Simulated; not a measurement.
# Quasiparticle gap of CsH (rocksalt (001) film, 2 layers)

How far does one-shot GW move the LDA gap of CsH (rocksalt (001) film, 2 layers)?

Program: an electronic-structure code. Level of theory: LDA, then G0W0 on it, plane waves, PAW. Results are calculated unless marked as measured.

Report form: the programs' logs are mostly left out.

## 1. The structure

The cell holds 4 atoms: 2 Cs and 2 H. Cell: a = 4.509 Å, b = 4.509 Å, c = 33.600 Å, α = 90.0°, β = 90.0°, γ = 90.0°. It derives from CsH. Vacuum lies along c.

The start is a generated structure, not a measured one. Spin-orbit coupling is left out unless a step names it. The default PAW set here is soft_2. Its files were made with PBE. The Coulomb interaction is cut off across the vacuum.

## 2. Relaxation

The structure is relaxed first.

This step: DFT, LDA, plane waves, PAW.

Contents of input.yaml:

```yaml
crystal:
  lattice:
    - [4.5085128368, 0.0, 0.0]
    - [0.0, 4.5085128368, 0.0]
    - [0.0, 0.0, 33.6]
  atoms:
    - { symbol: Cs, position: [0.0, 0.0, 0.4525595238] }
    - { symbol: H, position: [0.5, 0.5, 0.4525595238] }
    - { symbol: Cs, position: [0.5, 0.5, 0.5474404762] }
    - { symbol: H, position: [0.0, 0.0, 0.5474404762] }
  periodic: [true, true, false]
kpoints:
  mp_grid: { grid: [6, 6, 1] }
hamiltonian:
  xc: lda
scf:
  occupations: { method: fermi_dirac, width: 0.02 }
relax:
  f_tol: 0.02
  max_steps: 100
output:
  write_density: true
  write_potential: true
  elf: true
  volumetric_format: npy
```

On the command line:

```console
$ dft run input.yaml --threads 4 --pin off --max-ram 17510MiB --backend cpu --events-out ev --progress --plain --runs-dir out
```

The job ended after 7.4 s (4 threads of Arm Neoverse V2, shared host; peak memory 0.74 GiB).

Relaxation path:

| step | energy less that of the first step (eV) | largest force component (eV/Å) |
| --- | --- | --- |
| 1 | 0.0000 | 0.1608 |
| 2 | -0.0359 | 0.0942 |
| 3 | -0.0337 | 0.1185 |
| 4 | -0.0411 | 0.0048 |

Relaxation step 3 was tried and not accepted.

The run keeps the 16 symmetry operations that it works with, so distortions that break them were not tested.

The atoms that moved most (Å):

| atom | dx | dy | dz | length |
| --- | --- | --- | --- | --- |
| H4 | 0.000 | 0.000 | -0.190 | 0.190 |
| H2 | 0.000 | 0.000 | 0.190 | 0.190 |
| Cs1 | 0.000 | 0.000 | 0.067 | 0.067 |
| Cs3 | 0.000 | 0.000 | -0.067 | 0.067 |

The relaxed structure:

```cif
data_structure
_symmetry_space_group_name_H-M 'P 1'
_symmetry_Int_Tables_number 1
_cell_length_a 4.5085
_cell_length_b 4.5085
_cell_length_c 33.6000
_cell_angle_alpha 90.000
_cell_angle_beta 90.000
_cell_angle_gamma 90.000
_cell_volume 682.98
loop_
_atom_site_label
_atom_site_type_symbol
_atom_site_fract_x
_atom_site_fract_y
_atom_site_fract_z
_atom_site_occupancy
Cs1 Cs 0.00000 0.00000 0.45455 1
H2 H 0.50000 0.50000 0.45823 1
Cs3 Cs 0.50000 0.50000 0.54545 1
H4 H 0.00000 0.00000 0.54177 1
```

The program's warnings for this run: xc potential rough in thin density.

## 3. The LDA band structure

Levels along a band path and on the mesh show where this functional puts the band edges.

The cell differs from the one that the last finished run ended in (c 33.600 → 29.300 Å).

Contents of input.yaml:

```yaml
crystal:
  lattice:
    - [4.5085128368, 0.0, 0.0]
    - [0.0, 4.5085128368, 0.0]
    - [0.0, 0.0, 29.3]
  atoms:
    - { symbol: Cs, position: [0.0, 0.0, 0.4478835981] }
    - { symbol: H, position: [0.5, 0.5, 0.4520968075] }
    - { symbol: Cs, position: [0.5, 0.5, 0.5521164019] }
    - { symbol: H, position: [0.0, 0.0, 0.5479031925] }
  periodic: [true, true, false]
kpoints:
  mp_grid: { grid: [4, 4, 1] }
  band_path:
    path: [[0, 0, 0], [0.5, 0, 0], [0.5, 0.5, 0], [0, 0.5, 0], [0, 0, 0]]
    npoints: 10
hamiltonian:
  xc: lda
scf:
  occupations: { method: fermi_dirac, width: 0.02 }
  n_extra_bands: 5
output:
  eigenvalues: true
  forces: true
  stress: true
  write_density: true
  write_potential: true
  elf: true
  volumetric_format: npy
```

It took 4.6 s on 4 threads; peak memory 0.71 GiB.

This step gave:

| Property | Result |
| --- | --- |
| filled bands | 10 |
| gap | 2.530 eV |
| valence top at | k = (0.450, 0.000, 0.000) |
| conduction bottom at | k = (0.450, 0.000, 0.000) |
| least direct gap | 2.530 eV |
| cell height | 29.30 Å |
| thickness between outer atoms | 3.054 Å |
| ionisation potential (top face) | 3.392 eV |
| electron affinity (top face) | 0.8619 eV |

Over mesh and path the gap is 2.530 eV, direct, at k = (0.450, 0.000, 0.000). On the 4×4×1 mesh alone the same run gives 2.540 eV, so that mesh misses an edge of LDA: 2.540 − 2.530 = +0.010 eV. The program's warnings for this run: xc potential rough in thin density.

The electronic bands at the labelled points (eV, zero at the top of the highest nominally filled band):

| point | band 7 | band 8 | band 9 | band 10 | band 11 | band 12 | band 13 | band 14 |
| --- | --- | --- | --- | --- | --- | --- | --- | --- |
| Γ | -7.89 | -7.89 | -1.30 | -0.89 | 2.53 | 2.85 | 3.34 | 3.88 |
| halfway | -8.02 | -7.90 | -0.75 | -0.44 | 2.65 | 3.19 | 3.58 | 3.83 |
| X | -7.94 | -7.94 | -0.01 | -0.01 | 2.59 | 2.59 | 3.83 | 3.83 |
| halfway | -8.09 | -8.09 | -0.40 | -0.40 | 3.25 | 3.25 | 4.21 | 4.21 |
| S | -8.21 | -8.21 | -0.74 | -0.74 | 3.53 | 3.53 | 4.87 | 4.87 |
| halfway | -8.09 | -8.09 | -0.40 | -0.40 | 3.25 | 3.25 | 4.21 | 4.21 |
| Y | -7.94 | -7.94 | -0.01 | -0.01 | 2.59 | 2.59 | 3.83 | 3.83 |
| halfway | -8.02 | -7.90 | -0.75 | -0.44 | 2.65 | 3.19 | 3.58 | 3.83 |
| Γ | -7.89 | -7.89 | -1.30 | -0.89 | 2.53 | 2.85 | 3.34 | 3.88 |

ELF in the ca plane at fractional y = 0.000, with atoms of Cs and H within 0.2 Å of it. It is the smooth field of the valence electrons, not physical close to the nuclei.

Ten even steps from '0' (0.00 × 1e-1) to '9' (9.99 × 1e-1), each cell a mean:
```
00000000000000002578721686149999999975200000
00000000000000001468877885139999998642000000
00000000000000000146888862027888754210000000
00000000000000000013455420002332110000000000
00000000000000000000011000000000000000000000
00000000000000000000000000000000000000000000
00000000000000000000000000000000000000000000
00000000000000000001233210000110000000000000
00000000000000000125677751014665431100000000
00000000000000000367888874038999986421000000
00000000000000002578854786149999999863100000
00000000000000002588600486249999999985200000
```
Columns run along c (16.0 Å, from fractional 0.18 to 0.72 of the cell), rows up along a (4.5 Å). Atoms in or near the plane, at fractional coordinates: Cs at (0.45, 0.00), H at (0.55, 0.00).

Electrostatic potential energy in the ca plane at fractional y = 0.000, with atoms of Cs and H within 0.2 Å of it. With pseudopotentials it is smooth inside the atoms' cores, unlike the true potential.

Ten even steps from '0' (-27 eV) to '9' (2 eV), each cell a mean:
```
99999999999999998872000005899527999999999999
99999999999999999875100037899999999999999999
99999999999999999887532468999999999999999999
99999999999999999988877788999999999999999999
99999999999999999999888899999999999999999999
99999999999999999999999999999999999999999999
99999999999999999999999999999999999999999999
99999999999999999998888889999999999999999999
99999999999999999988755678999999999999999999
99999999999999999886200157999999999999999999
99999999999999999873000016899869999999999999
99999999999999998861001005899205999999999999
```
Columns run along c (16.0 Å, from fractional 0.18 to 0.72 of the cell; values clipped at the 3rd and 97th percentile), rows up along a (4.5 Å). Atoms in or near the plane, at fractional coordinates: Cs at (0.45, 0.00), H at (0.55, 0.00).

## 4. One-shot GW

G0W0 replaces the xc potential by a self-energy built once from the orbitals of the start. Levels are corrected in the window of bands that the input names, at points of the mesh.

This step: G0W0 on LDA, plane waves, PAW.

input.yaml, the sections that differ from step 3:

```yaml
kpoints:
  mp_grid: { grid: [4, 4, 1] }
scf:
  occupations: { method: fixed }
  convergence: { dr2_threshold: 1.0e-10 }
gw:
  n_empty_bands: 408
  ecut_chi: 45.0
  qp_bands: [v2, c2]
  qp_kpoints: band_edges
  screening: { model: contour_deformation }
# crystal, hamiltonian: as in step 3
# output: removed
```

It took 82 s on 4 threads; peak memory 3.3 GiB; 5.2 min of CPU time.

Numbers from this step:

| Quantity | Value |
| --- | --- |
| bands summed | 418 |
| plane waves in the screening matrix | 437 |
| q-points in the mesh | 16 |
| G0W0 gap over the corrected points | 4.572 eV |
| k of the valence top | 0, -0.5, 0 |
| k of the conduction bottom | 0, 0, 0 |
| starting gap on the mesh | 2.540 eV |
| Z at the valence top | 0.7533 |
| Z at the conduction bottom | 0.8849 |
| least direct G0W0 gap over the corrected points | 5.186 eV |

Over 5 of 6 irreducible mesh points the G0W0 gap is 4.572 eV, from k = (0.000, -0.500, 0.000) to k = Γ. The LDA gap of this run on the mesh is 2.540 eV. The two states that bound the G0W0 gap lie that far apart at the start, so the correction of the gap is 4.572 − 2.540 = +2.032 eV. The program marks 1 of the 20 corrected levels as in doubt (energies apart), neither edge state among them.

Labels follow the order of the start: v1 is the top filled band, c1 the lowest empty one; levels that stay degenerate share a row, the window can cut a multiplet, doubted levels are not marked in this list, bands outside the window were not corrected, and the list may be a part of the corrected levels. The levels before and after the correction (eV, zero at the valence-band top of each column):

|  | conduction bottom | valence top |
| --- | --- | --- |
| Kohn-Sham | 2.54 | 0.00 |
| G0W0 | 4.57 | 0.00 |

|  | level | occupation | energy (eV) |
| --- | --- | --- | --- |
| Kohn-Sham | Γ v2 | 2 | -1.289 |
| Kohn-Sham | Γ v1 | 2 | -0.879 |
| Kohn-Sham | Γ c1 | 0 | 2.540 |
| Kohn-Sham | Γ c2 | 0 | 2.852 |
| Kohn-Sham | (0 -0.5 0) v2-v1 | 2 | 0.000 |
| Kohn-Sham | (0 -0.5 0) c1-c2 | 0 | 2.596 |
| G0W0 | Γ v2 | 2 | -1.244 |
| G0W0 | Γ v1 | 2 | -0.882 |
| G0W0 | Γ c1 | 0 | 4.572 |
| G0W0 | Γ c2 | 0 | 4.713 |
| G0W0 | (0 -0.5 0) v2-v1 | 2 | 0.000 |
| G0W0 | (0 -0.5 0) c1-c2 | 0 | 5.186 |

The parts of the quasiparticle energy for the two states that bound the G0W0 gap, in eV on the run's own scale (QP = start + Σx + Σc − Vxc, with Σc at the quasiparticle energy):

| edge | k | band | start | Σx | Σc | Vxc | Z | QP |
| --- | --- | --- | --- | --- | --- | --- | --- | --- |
| valence top | (0.000, -0.500, 0.000) | 9 | −3.399 | −13.693 | 1.908 | −10.468 | 0.753 | −4.717 |
| conduction bottom | Γ | 11 | −0.859 | −1.268 | −1.339 | −3.322 | 0.885 | −0.144 |

## 5. Spin-orbit coupling in LDA

This run has two-component orbitals with spin-orbit coupling.

This step: DFT, LDA with spin-orbit coupling, plane waves, PAW.

input.yaml, the sections that differ from step 4:

```yaml
kpoints:
  mp_grid: { grid: [4, 4, 1] }
  band_path:
    path:
      - [0.0, 0.0, 0.0]
      - [0.5, 0.0, 0.0]
      - [0.5, 0.5, 0.0]
      - [0.0, 0.5, 0.0]
      - [0.45, 0.0, 0.0]
    npoints: 1
scf:
  occupations: { method: fixed }
  n_extra_bands: 10
magnetization:
  noncollinear: true
  spin_orbit: true
output:
  eigenvalues: true
  forces: true
  stress: true
# crystal, hamiltonian: as in step 4
# gw: removed
```

Run time: 14 s. Hardware: 4 threads; peak memory 1.6 GiB; 53 s of CPU time.

This step gave:

```yaml
gap: 2.531 eV
valence_top_at: k = (0.450, 0.000, 0.000)
conduction_bottom_at: k = (0.450, 0.000, 0.000)
least_direct_gap: 2.531 eV
cell_height: 29.30 Å
thickness_between_outer_atoms: 3.054 Å
ionisation_potential_top_face: 3.394 eV
electron_affinity_top_face: 0.8634 eV
```

Over mesh and listed points the gap is 2.531 eV, direct, at k = (0.450, 0.000, 0.000). On the 4×4×1 mesh alone the same run gives 2.539 eV, so that mesh misses an edge of LDA+SOC: 2.539 − 2.531 = +0.008 eV. LDA+SOC against LDA: 2.531 − 2.530 = +0.001 eV, with the same mesh, set of files (read in its fully relativistic form for the spin-orbit run) and cutoff, and both edges at the same k points. The spin-orbit run sees mesh and listed points alone, so its gap is an upper bound: the coupling can move an edge off these points, and the change over the zone, its sign included where it is small, is not known.

## 6. The runs together

Each gap is the least one over the points named; times are wall times on shared hosts, not benchmarks. A G0W0 time includes the run's own self-consistent start. Runs with listed points see these and the mesh alone, so an edge that moves elsewhere is missed. Rows marked * are further runs, not shown as steps, whose inputs differ from the G0W0 step on the same start in the columns given; solver thresholds can differ too.

| level | mesh | files, cutoff | bands summed, screening | points | gap (eV) | valence top | conduction bottom | least direct gap (eV) | time |
| --- | --- | --- | --- | --- | --- | --- | --- | --- | --- |
| LDA | 4×4×1 | soft_2 PAW, 420 eV | - | mesh and path | 2.530 | (0.450, 0.000, 0.000) | (0.450, 0.000, 0.000) | 2.530 | 4.6 s |
| LDA+SOC | 4×4×1 | soft_2 PAW, 420 eV | - | mesh and listed points | 2.531 | (0.450, 0.000, 0.000) | (0.450, 0.000, 0.000) | 2.531 | 14 s |
| G0W0@LDA* | 4×4×1 | soft_2 PAW, 420 eV | 179, 25 eV | all 6 irreducible mesh points | 4.443 | (0.000, -0.500, 0.000) | Γ | 5.120 | 23 s |
| G0W0@LDA | 4×4×1 | soft_2 PAW, 420 eV | 418, 45 eV | 5 of 6 irreducible mesh points | 4.572 | (0.000, -0.500, 0.000) | Γ | 5.186 | 82 s |

## 7. Summary of results

```yaml
lda_gap_over_mesh_and_path: 2.530 eV, direct, at k = (0.450, 0.000, 0.000)
g0w0_lda_gap_over_5_of_6_irreducible_mesh_points: 4.572 eV, from k = (0.000, -0.500, 0.000) to k = Γ
lda_soc_gap_over_mesh_and_listed_points: 2.531 eV
gw_settings: 4×4×1 mesh, 408 empty bands, screening to 45 eV
known_limits: finite bands, screening cutoff and k mesh; no spin-orbit coupling in G0W0; screening cutoff under 40 eV in some runs
```

In words: Over 5 of 6 irreducible mesh points the G0W0 gap is 4.572 eV, from k = (0.000, -0.500, 0.000) to k = Γ. The LDA gap of this run on the mesh is 2.540 eV. The two states that bound the G0W0 gap lie that far apart at the start, so the correction of the gap is 4.572 − 2.540 = +2.032 eV. The valence state moves by −4.717 − (−3.399) = −1.318 eV and the conduction state by −0.144 − (−0.859) = +0.715 eV, on the run's own scale; with 179 bands the edge states move by −1.160 and +0.743 eV, so the split between the edges depends on the bands and cutoff. Over mesh and path, LDA puts the valence top at k = (0.450, 0.000, 0.000) and conduction bottom at k = (0.450, 0.000, 0.000), where no G0W0 correction was computed. The G0W0 gap over the whole zone is therefore not known from this run; at its settings it can only be equal to or under the 4.572 eV found, and no correction is carried over from another point. For the start itself the gap is 2.530 eV over mesh and path and 2.540 eV on the mesh of the G0W0 run. From 179 bands and 25 eV to 418 bands and 45 eV the gap moves by 4.572 − 4.443 = +0.129 eV; bands and screening cutoff rise together, so their parts are not told apart. Two runs can't test a law of convergence, so the limit is not known. LDA+SOC against LDA: 2.531 − 2.530 = +0.001 eV, with the same mesh, set of files (read in its fully relativistic form for the spin-orbit run) and cutoff, and both edges at the same k points. The spin-orbit run sees mesh and listed points alone, so its gap is an upper bound: the coupling can move an edge off these points, and the change over the zone, its sign included where it is small, is not known. What spin-orbit coupling does to the G0W0 levels was not computed, so no sum with the G0W0 gap is formed. For the G0W0 step: the program marks 1 of the 20 corrected levels as in doubt (energies apart), neither edge state among them. The G0W0 runs are scalar-relativistic. No pair of G0W0 runs that differ in the mesh alone is shown (4×4×1 is a supercell whose nearest images lie 18 Å apart), so the error from the mesh is not known here. G0W0 is shown with one set of atomic data (soft_2 PAW), so the error from the files is not known here. A screening cutoff under 40 eV is crude: G0W0@LDA with 179 bands at 25 eV.

[Paths, hosts, dates, memory and timing lines, banners, echoed tables and standing remarks are left out of the program output.]

[Logs are printed without paths, hosts, clocks, repeated set-up lines and the standing remarks that a program may print on its own settings, such as how far it seeks lower states.]

[Runs of the session that timed out or met a known fault of the program may be left out.]

[Cells called generated may have been cut or substituted from an entry of the Crystallography Open Database or the Materials Project.]

[Hosts, paths, dates, database ids (printed as entryN), source tags and the programs' standing remarks are cut or masked in the printed files.]
